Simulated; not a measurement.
# AlCo in the L11 ordering: electron–phonon coupling and resistivity

Question: is the lattice of AlCo in the L11 ordering stable, and if so, what are its coupling constant and resistivity?

Calculated with an electronic-structure code; DFT LDA, scalar-relativistic, plane waves, PAW.

The structure was built from a prototype and need not be the compound's stable phase.

### 1. The structure

The structure is trigonal, space group R-3m (No. 166). The conventional cell has a = 2.696 Å, b = 2.696 Å, c = 13.208 Å, α = 90.00°, β = 90.00°, γ = 120.00°. Nearest to Al lie 6 Co at 2.70 Å and 6 Al at 2.70 Å. Nearest to Co lie 6 Al at 2.70 Å and 6 Co at 2.70 Å. Farther neighbours are not listed.

As a file:

```cif
data_structure
_symmetry_space_group_name_H-M 'R-3m:H'
_symmetry_Int_Tables_number 166
_cell_length_a 2.6961
_cell_length_b 2.6961
_cell_length_c 13.2079
_cell_angle_alpha 90.000
_cell_angle_beta 90.000
_cell_angle_gamma 120.000
_cell_volume 83.14
loop_
_atom_site_label
_atom_site_type_symbol
_atom_site_symmetry_multiplicity
_atom_site_Wyckoff_symbol
_atom_site_fract_x
_atom_site_fract_y
_atom_site_fract_z
_atom_site_occupancy
Al1 Al 3 a 0.00000 0.00000 0.00000 1
Co1 Co 3 b 0.66667 0.33333 0.83333 1
```

### 2. Rough relaxation

Large forces or a large pressure at the start call for a first relaxation with loose thresholds.

Contents of input.yaml:

```yaml
crystal:
  lattice:
    - [3.81279, 1.90639, 1.90639]
    - [1.90639, 3.81279, 1.90639]
    - [1.90639, 1.90639, 3.81279]
  atoms:
    - { symbol: Al, position: [0.0, 0.0, 0.0] }
    - { symbol: Co, position: [0.5, 0.5, 0.5], spin: 1.19 }
kpoints:
  mp_grid: { grid: [9, 9, 9] }
hamiltonian:
  xc: lda
scf:
  occupations: { method: gaussian, width: 0.1 }
output:
  forces: true
  stress: true
  eigenvalues: true
  populations: true
magnetization:
  spin_polarized: true
relax:
  adjacent_minimum: "off"
  f_tol: 0.05
  max_steps: 80
  cell: { stress_tol: 0.5 }
```

Run with:

```console
$ dft run input.yaml --threads 4 --pin off --max-ram 8192MiB --backend cpu --events-out ev --progress --plain --runs-dir out
```

Numbers of over 12 decimals in the logs are rounded to 6 here.

The log of the run:

```text
The last accepted step is kept in <dir> (removed where the run ends without a failure and the disk answers)
basis.fft_grid_basis auto: the FFT boxes are laid along the combinations [[1, 0, -1], [0, 1, -1], [0, 0, 1]] of the cell's own vectors, 2.696, 2.696 and 4.670 Å long. The dense box has 20×20×32 points. Along the cell's own vectors, as sized, it would have 32×32×32, 2.56 times as many. Of the 12 symmetry operations that the crystal satisfies within crystal.symmetry.tolerance (time reversal apart; of a slab, those that [...]
Engine: dft, aarch64-unknown-linux-gnu
Pseudopotentials: kind: paw
Pseudopotential: Al, paw, valence charge 3, recommended cutoff 420 eV (normal), Al.paw
Pseudopotential: Co, paw, valence charge 17, recommended cutoff 420 eV (normal), Co.paw
Functional definition: SPW92
  exchange = slater_x
  correlation = pw_c
Crystal: 2 atoms, lattice volume = 27.714 Å³
Basis set: ecut = 420 eV, 549 PW (Γ), FFT grids on a1−a3, a2−a3, a3
Bands: 15, of which v1, the nominal top of the filled ones, is band 10 counted from 1 (9 counted from 0)
Symmetry: 12 space group operations
Space group: R-3m (ITA 166), of the structure as read, at distance tolerance 3.0e-5 Å
Magnetic group: BNS 166.97 (UNI 1327), of the structure as read, at distance tolerance 3.0e-5 Å
k-points: 85 of 729
Non-local potential: Al, projectors of the file, l = 0: 2, l = 1: 2, l = 2: 1
Non-local potential: Co, projectors of the file, l = 0: 3, l = 1: 2, l = 2: 3, l = 3: 1
PAW form: soft (Blöchl's): semilocal exchange-correlation on the pseudo side does not see the compensation charge
PAW frozen core: Al, regenerated for the run's functional, and the local potential with it (the file was generated under x = pbe(κ = 0.804, μ = 0.219515), c = pbe(β = 0.066725))
PAW frozen core: Co, regenerated for the run's functional, and the local potential with it (the file was generated under x = pbe(κ = 0.804, μ = 0.219515), c = pbe(β = 0.066725))
PAW one-centre angular grid: Al, 110 points (default); XC on 64 Gauss nodes
PAW one-centre angular grid: Co, 590 points (default); XC on 64 Gauss nodes
Initial density: superposition of atomic densities (chi_scale 0.1, normalization cell)
Starting moments: Σ|m| = 1.19 μB on 1 of 2 sites
Initial wavefunctions: pseudopotential atomic-orbital guess
Functional: x = slater, c = lda
SCF iter   1: F=—  HF=-5575.085021 eV  |F-HF|=—  |Δ(HF+E_count)|=         —  Δρ=4.82e-2 (↑2.26e-2 ↓4.82e-2)  dr2=7.07e-1  dr2_m=7.20e-2  M=1.172 μB ∫|m|=1.261 μB  β_m=0.30  ethr=3.10e-3  ⟨swp⟩=4.2  Hψ=11823  notcnv=0
Mixer restart at iter 1: flushing history
preconditioner: auto → none  [metal: Δε(μ)=0.011 eV  Ē_g=7.925 eV  σ=0.100 eV  W_gap=0.06  n_scr=2 (ndim 8)  ℏωp=24.4 eV  f_vac=0.000  D(μ)=2.91/eV (n_scr^D=36)  sad-step TF]
SCF iter   2: F=—  HF=-5574.868024 eV  |F-HF|=—  |Δ(HF+E_count)|=   2.17e-1  Δρ=2.04e-2 (↑2.04e-2 ↓1.60e-2)  dr2=2.97e-1  dr2_m=5.54e-2  M=1.183 μB ∫|m|=1.274 μB  β_m=0.33  ethr=3.10e-3  ⟨swp⟩=2.5  Hψ=5057  notcnv=0  defer=61
SCF iter   3: F=—  HF=-5575.270867 eV  |F-HF|=—  |Δ(HF+E_count)|=         —  Δρ=2.17e-2 (↑1.35e-2 ↓2.17e-2)  dr2=4.10e-2  dr2_m=7.04e-2  M=1.226 μB ∫|m|=1.366 μB  β_m=0.33  ethr=1.48e-3  ⟨swp⟩=2.5  Hψ=3991  notcnv=0  defer=64
Mixer restart at iter 3: flushing history
SCF iter   4: F=—  HF=-5575.365219 eV  |F-HF|=—  |Δ(HF+E_count)|=   9.44e-2  Δρ=1.54e-2 (↑1.54e-2 ↓6.75e-3)  dr2=6.76e-2  dr2_m=2.21e-2  M=1.196 μB ∫|m|=1.336 μB  β_m=0.49  ethr=2.05e-4  ⟨swp⟩=1.0  Hψ=3913  notcnv=0  defer=61
SCF iter   5: F=—  HF=-5575.568209 eV  |F-HF|=—  |Δ(HF+E_count)|=   2.03e-1  Δρ=8.66e-3 (↑5.15e-3 ↓8.66e-3)  dr2=2.63e-2  dr2_m=2.30e-3  M=1.161 μB ∫|m|=1.317 μB  β_m=0.45  ethr=2.05e-4  ⟨swp⟩=2.7  Hψ=4971  notcnv=0  defer=70
SCF iter   6: F=—  HF=-5575.597625 eV  |F-HF|=—  |Δ(HF+E_count)|=   2.94e-2  Δρ=1.04e-2 (↑1.79e-3 ↓1.04e-2)  dr2=2.79e-2  dr2_m=7.51e-3  M=1.096 μB ∫|m|=1.255 μB  β_m=0.73  ethr=1.31e-4  ⟨swp⟩=1.3  Hψ=4082  notcnv=0  defer=68
SCF iter   7: F=—  HF=-5575.628891 eV  |F-HF|=—  |Δ(HF+E_count)|=   3.13e-2  Δρ=1.22e-2 (↑4.26e-3 ↓1.22e-2)  dr2=4.85e-2  dr2_m=4.61e-3  M=1.049 μB ∫|m|=1.213 μB  β_m=0.30  ethr=1.31e-4  ⟨swp⟩=1.2  Hψ=2630  notcnv=0  defer=68
SCF iter   8: F=—  HF=-5575.622060 eV  |F-HF|=—  |Δ(HF+E_count)|=   6.83e-3  Δρ=1.93e-3 (↑1.23e-3 ↓1.93e-3)  dr2=1.91e-3  dr2_m=2.13e-4  M=1.055 μB ∫|m|=1.217 μB  β_m=0.52  ethr=1.31e-4  ⟨swp⟩=2.2  Hψ=3673  notcnv=0  defer=69
SCF iter   9: F=—  HF=-5575.633924 eV  |F-HF|=—  |Δ(HF+E_count)|=   1.19e-2  Δρ=1.30e-3 (↑1.06e-3 ↓1.30e-3)  dr2=1.54e-5  dr2_m=3.46e-4  M=1.009 μB ∫|m|=1.171 μB  β_m=0.76  ethr=9.56e-6  ⟨swp⟩=2.0  Hψ=4912  notcnv=0  defer=69
SCF iter  10: F=—  HF=-5575.634012 eV  |F-HF|=—  |Δ(HF+E_count)|=   8.81e-5  Δρ=4.56e-4 (↑3.74e-4 ↓4.56e-4)  dr2=2.01e-6  dr2_m=4.25e-5  M=1.010 μB ∫|m|=1.171 μB  β_m=0.88  ethr=7.69e-8  ⟨swp⟩=2.1  Hψ=4347  notcnv=0  defer=64
SCF iter  11: F=—  HF=-5575.634008 eV  |F-HF|=—  |Δ(HF+E_count)|=   3.75e-6  Δρ=2.03e-4 (↑2.03e-4 ↓1.23e-4)  dr2=1.46e-6  dr2_m=6.53e-6  M=1.010 μB ∫|m|=1.170 μB  β_m=0.81  ethr=1.01e-8  ⟨swp⟩=2.8  Hψ=4266  notcnv=0  defer=64
SCF iter  12: F=—  HF=-5575.634007 eV  |F-HF|=—  |Δ(HF+E_count)|=   7.50e-7  Δρ=6.29e-5 (↑6.29e-5 ↓3.64e-5)  dr2=1.50e-7  dr2_m=5.96e-7  M=1.010 μB ∫|m|=1.170 μB  β_m=0.91  ethr=7.32e-9  ⟨swp⟩=1.5  Hψ=2841  notcnv=0  defer=64
SCF iter  13: F=—  HF=-5575.634007 eV  |F-HF|=—  |Δ(HF+E_count)|=   7.93e-8  Δρ=1.25e-5 (↑1.25e-5 ↓4.45e-6)  dr2=1.84e-8  dr2_m=1.67e-8  M=1.010 μB ∫|m|=1.169 μB  β_m=0.89  ethr=7.48e-10  ⟨swp⟩=1.5  Hψ=2914  notcnv=0  defer=64
SCF iter  14: F=-5575.634007 eV  HF=-5575.634007 eV  |F-HF|=3.39e-9  |Δ(HF+E_count)|=   1.62e-9  Δρ=3.76e-6 (↑4.00e-7 ↓3.76e-6)  dr2=4.02e-9  dr2_m=7.95e-10  M=1.010 μB ∫|m|=1.169 μB  ethr=9.18e-11  ⟨swp⟩=3.9  Hψ=8665  notcnv=0
SCF 1 converged in 14 iterations: F = -5575.634007 eV  dr2 = 4.02e-9
  greatest PAW one-centre occupation: 1.002 electrons in one spin orbital (limit 2), on the Co atom at site 1 (counted from 0), in its partial waves of l = 1
relax step   1: F+E_penalty+E_count = -5575.63400722 eV  Δ(F+E_penalty+E_count) = +0.000e0 eV  max|allowed force component| = 7.826e-28 eV/Å  Δτ_max = 0.0000 Å  P = -21.036 GPa  Ω = 27.714 Å³  (14 SCF iters, dr2 threshold 1.00e-7 eV, accepted)
Crystal: 2 atoms, lattice volume = 25.603 Å³
Basis set: ecut = 420 eV, 523 PW (Γ), FFT grids on a1−a3, a2−a3, a3
Initial density: handed on by an earlier stage of this run
Starting moments: Σ|m| = 1.19 μB on 1 of 2 sites; this step starts from the density that it was given
[...]
relax step   4: F+E_penalty+E_count = -5576.19642010 eV  Δ(F+E_penalty+E_count) = -3.984e-2 eV  max|allowed force component| = 3.681e-28 eV/Å  Δτ_max = 0.0000 Å  P = -4.082 GPa  Ω = 23.709 Å³  energy of the carried Pulay correction = +3.968e-3 eV  (10 SCF iters, dr2 threshold 2.00e-7 eV, accepted)
[...]
relax step   5: F+E_penalty+E_count = -5576.21778362 eV  Δ(F+E_penalty+E_count) = -2.136e-2 eV  max|allowed force component| = 4.724e-28 eV/Å  Δτ_max = 0.0000 Å  P = -0.770 GPa  Ω = 23.082 Å³  energy of the carried Pulay correction = +4.609e-3 eV  (14 SCF iters, dr2 threshold 2.00e-7 eV, accepted)
[...]
relax step   6: F+E_penalty+E_count = -5576.21830476 eV  Δ(F+E_penalty+E_count) = -5.211e-4 eV  max|allowed force component| = 1.346e-28 eV/Å  Δτ_max = 0.0000 Å  P = +0.232 GPa  Ω = 22.946 Å³  energy of the carried Pulay correction = +4.747e-3 eV  (8 SCF iters, dr2 threshold 2.00e-7 eV, accepted)
Initial wavefunctions: pseudopotential atomic-orbital guess (no wavefunctions were taken with the density)
iter 1 solved again at ethr=3.89e-7 eV; its pass at ethr=3.10e-3 eV (dr2=7.78e-5 eV) is discarded
SCF iter   1: F=—  HF=-5576.216761 eV  |F-HF|=—  |Δ(HF+E_count)|=         —  Δρ=4.52e-4 (↑4.52e-4 ↓4.51e-4)  dr2=7.16e-5  dr2_m=3.48e-11  M=-0.000 μB ∫|m|=0.000 μB  β_m=0.65  ethr=3.89e-7  ⟨swp⟩=3.0  Hψ=18724  notcnv=0
preconditioner: auto → none  [metal: Δε(μ)=0.042 eV  Ē_g=9.390 eV  σ=0.100 eV  W_gap=0.23  n_scr=2 (ndim 8)  ℏωp=26.9 eV  f_vac=0.000  D(μ)=1.27/eV (n_scr^D=14)]
SCF iter   2: F=—  HF=-5576.216749 eV  |F-HF|=—  |Δ(HF+E_count)|=   1.13e-5  Δρ=2.95e-4 (↑2.95e-4 ↓2.95e-4)  dr2=6.17e-5  dr2_m=8.51e-12  M=-0.000 μB ∫|m|=0.000 μB  β_m=0.38  ethr=3.58e-7  ⟨swp⟩=2.0  Hψ=4276  notcnv=0
SCF iter   3: F=—  HF=-5576.216748 eV  |F-HF|=—  |Δ(HF+E_count)|=   8.58e-7  Δρ=1.40e-4 (↑1.40e-4 ↓1.40e-4)  dr2=5.02e-6  dr2_m=8.20e-12  M=-0.000 μB ∫|m|=0.000 μB  β_m=0.42  ethr=3.08e-7  ⟨swp⟩=2.4  Hψ=3858  notcnv=0
SCF iter   4: F=—  HF=-5576.216750 eV  |F-HF|=—  |Δ(HF+E_count)|=   1.95e-6  Δρ=2.49e-5 (↑2.49e-5 ↓2.48e-5)  dr2=1.87e-7  dr2_m=1.40e-12  M=-0.000 μB ∫|m|=0.000 μB  β_m=0.52  ethr=2.51e-8  ⟨swp⟩=1.0  Hψ=2550  notcnv=0
SCF iter   5: F=—  HF=-5576.216753 eV  |F-HF|=—  |Δ(HF+E_count)|=   2.66e-6  Δρ=1.75e-5 (↑1.74e-5 ↓1.75e-5)  dr2=3.12e-7  dr2_m=2.47e-13  M=-0.000 μB ∫|m|=0.000 μB  β_m=0.76  ethr=9.36e-10  ⟨swp⟩=2.1  Hψ=3722  notcnv=0
SCF iter   6: F=—  HF=-5576.216755 eV  |F-HF|=—  |Δ(HF+E_count)|=   1.76e-6  Δρ=1.07e-5 (↑1.07e-5 ↓1.07e-5)  dr2=9.21e-8  dr2_m=6.78e-15  M=-0.000 μB ∫|m|=0.000 μB  β_m=0.88  ethr=9.36e-10  ⟨swp⟩=2.1  Hψ=4310  notcnv=0
SCF iter   7: F=—  HF=-5576.216755 eV  |F-HF|=—  |Δ(HF+E_count)|=   2.06e-7  Δρ=2.06e-6 (↑2.06e-6 ↓2.06e-6)  dr2=3.04e-9  dr2_m=2.35e-15  M=0.000 μB ∫|m|=0.000 μB  β_m=0.89  ethr=4.60e-10  ⟨swp⟩=2.0  Hψ=4298  notcnv=0
SCF iter   8: F=—  HF=-5576.216755 eV  |F-HF|=—  |Δ(HF+E_count)|=   3.34e-9  Δρ=1.74e-7 (↑1.71e-7 ↓1.74e-7)  dr2=1.90e-11  dr2_m=2.08e-15  M=0.000 μB ∫|m|=0.000 μB  β_m=0.94  ethr=1.52e-11  ⟨swp⟩=2.2  Hψ=3749  notcnv=0
SCF iter   9: F=-5576.216755 eV  HF=-5576.216755 eV  |F-HF|=4.48e-10  |Δ(HF+E_count)|=  1.23e-10  Δρ=8.05e-7 (↑8.03e-7 ↓8.05e-7)  dr2=5.05e-10  dr2_m=1.99e-16  M=0.000 μB ∫|m|=0.000 μB  ethr=1.00e-12  ⟨swp⟩=2.0  Hψ=6947  notcnv=0
the starting moments were not kept: the SCF closed with an absolute magnetisation of 9.8e-9 μB, where they sum to 1.19 μB in size (1 site). That is at most 0.1 of that sum. Measured as dr2_m measures the in/out step, that magnetisation stands 2.1e-16 eV from none, at or under the dr2_threshold of 2.0e-9 eV: it is no larger than a step whose dr2_m would equal this threshold.
SCF 7 converged in 9 iterations: F = -5576.216755 eV  dr2 = 5.05e-10
relax step   7: F+E_penalty+E_count = -5576.21675503 eV  Δ(F+E_penalty+E_count) = +1.550e-3 eV  max|allowed force component| = 5.448e-28 eV/Å  Δτ_max = 0.0000 Å  P = +0.103 GPa  Ω = 22.946 Å³  stress off target by 1.15e-1 GPa  SCF on the basis re-selected at this cell (its energy is not comparable with the rows above)  (9 SCF iters)
basis re-selected at this cell: Δ(F+E_penalty+E_count) = +1.550e-3 eV, ΔP = -0.130 GPa vs the last step (what re-selecting the basis moved, of the pressure what is left beyond the Pulay correction that the steps carried, after the strain that the cell walked since its last selection, with what the two solves' SCF thresholds leave and, on support functions, any second-order correction that the steps lacked; it is no measure of the basis error at this ecutwfc). The dense FFT grid was sized anew with the basis: this SCF ran on 18×18×30 points, the steps before it on 20×20×32, so part of this shift can come from that change (see relax.cell in the input reference). [rest of the remark cut]
SCF converged after 9 iterations
Magnetization: 0.0000 μB (10.0000 up, 10.0000 down)
Absolute magnetization: 0.0000 μB (∫|ρ↑−ρ↓|, with the PAW one-centre terms)
Spin contamination: 0.0000 ħ² per cell (⟨S²⟩ above its minimum at these occupations)
Per-site moments (μB) at R_I (Å): [(-3.414942524024773e-10, 1.004716), (8.010870196481784e-9, 1.004716)]
Free energy (F): -5576.216755 eV
Harris-Foulkes:  -5576.216755 eV  (|F-HF|=4.48e-10)
Internal energy: -5576.210448 eV  (E = F + TS)
E sigma→0 (E₀):  -5576.213602 eV
Entropy (-TS):   -0.006307 eV (-3.153 meV/atom)
Fermi energy:    14.101488 eV
--- Per-component energies (eV) ---
  E_band       = -283.362765
  E_kinetic    = 484.162436
  E_local      = -3844.238871  (includes V_loc(G=0)·N_el)
  E_nonlocal   = 472.255920
  E_hartree    = 1669.122857
  E_xc         = -199.276791
  E_vxc        = -236.849306  (∫ρ·V_xc dr)
  E_paw        = -1897.912615  (= ΣΔE_a)
  E_vpaw       = -496.936849  (= ΣTr[D̂ρ^β])
  E_aug_tail   = 0.000023  (compensation charges beyond the density's cutoff)
  E_ewald      = -2260.797375
  E_core_change = 0.473967  (= ΣΔE_core)
  E_smearing   = -0.006307  (= −TS)
  E_closure    = -0.000000  (closes the sum)
  Σ components = -5576.216755   (vs F -5576.216755, Δ=0.00e0)
--- Forces (eV/Å), atoms counted from 1 ---
  atom   1  Al     0.00000000     0.00000000     0.00000000
  atom   2  Co    -0.00000000     0.00000000     0.00000000
  max |Σ_I F_I| component: 1.06e-27 eV/Å
--- Stress (GPa, compression-positive) ---
        0.102513      -0.012064      -0.012064
       -0.012064       0.102513      -0.012064
       -0.012064      -0.012064       0.102513
  P = ⅓ Tr σ = 0.1025 GPa (1.025 kbar)
--- Band table (eV; the first three rows and the last of 170) ---
  k-point 0 ↑: bands = [... 6 lower, 12.5990, 12.6876, 12.6876, 13.6120, 13.6120, 17.8368, 29.2138, 29.2138, ... 1 higher]
  k-point 1 ↑: bands = [... 6 lower, 12.1435, 12.5730, 12.8528, 13.5573, 14.2559, 18.0413, 25.4935, 27.6717, ... 1 higher]
  k-point 2 ↑: bands = [... 6 lower, 11.8713, 12.2678, 13.2777, 13.4386, 15.2086, 18.6381, 21.4768, 26.3756, ... 1 higher]
  k-point 84 ↓: bands = [... 6 lower, 12.2275, 12.5296, 12.8506, 13.5808, 13.6409, 24.1230, 25.2858, 26.8619, ... 1 higher]
--- Relaxed structure (6 steps of the walk, 6 accepted, 1 SCFs on fresh bases) ---
  F+E_penalty+E_count = -5576.21675503 eV   max|allowed force component| = 5.448e-28 eV/Å   (the final SCF, on the basis selected at the relaxed cell)
  cell:  # Å, volume = 22.9465 Å³
    - [3.438164, 1.570658, 1.570658]
    - [1.570658, 3.438164, 1.570658]
    - [1.570658, 1.570658, 3.438164]
  atoms:
    - { symbol: Al, position: [0, 0, 0] }
    - { symbol: Co, position: [0.500000, 0.500000, 0.500000] }
--- Löwdin populations: 2 sites ---
  site symbol       q [e]    m [muB]
     0     Al      3.1933    -0.0000
     1     Co     16.6280     0.0000
  spilling = 0.008937 (of n_electrons = 20.000000)
```

Run time: 12 s. Hardware: 4 threads of Arm Neoverse V2, shared host; peak memory 0.34 GiB.

Step by step:

```
step  energy less that of the first step (eV)  largest force component (eV/Å)  pressure (GPa)  volume (Å³)
   1                                   0.0000                          0.0000          -21.04        27.71
   2                                  -0.3275                          0.0000          -14.84        25.60
   3                                  -0.5226                          0.0000           -5.74        23.84
   4                                  -0.5624                          0.0000           -4.08        23.71
   5                                  -0.5838                          0.0000           -0.77        23.08
   6                                  -0.5843                          0.0000            0.23        22.95
  7*                                  -0.5827                          0.0000            0.10        22.95
```

Relaxation steps marked * repeat the geometry before them on a plane-wave basis chosen anew for their cell, so energy and pressure can jump there.

Forces are held to the 12 operations that the run works with; a distortion that breaks them can't arise in this run.

```
     cell as run  before  after   change
           a (Å)   4.670  4.093  -12.3 %
           b (Å)   4.670  4.093  -12.3 %
           c (Å)   4.670  4.093  -12.3 %
           α (°)   33.56  37.64  +12.2 %
           β (°)   33.56  37.64  +12.2 %
           γ (°)   33.56  37.64  +12.2 %
volume (Å³/atom)   13.86  11.47  -17.2 %
```

The relaxed structure:

```xyz
2
Lattice="3.4382 1.5707 1.5707 1.5707 3.4382 1.5707 1.5707 1.5707 3.4382" Properties=species:S:1:pos:R:3 pbc="T T T"
Al    0.0000    0.0000    0.0000
Co    3.2897    3.2897    3.2897
```

This step gave:

| Property | Result |
| --- | --- |
| pressure | 0.1025 GPa |
| volume per atom | 11.47 Å³ |
| metallic on mesh | yes |
| gap on the k-mesh | 0 eV |

The largest force is now zero by symmetry and the largest stress component 0.10 GPa.

(Part 1 of 4 ends here.)

[Logs are printed without paths, hosts, clocks, repeated set-up lines and the standing remarks that a program may print on its own settings, such as how far it seeks lower states.]

[Hosts, paths, dates, database ids (printed as entryN), source tags and the programs' standing remarks are cut or masked in the printed files.]
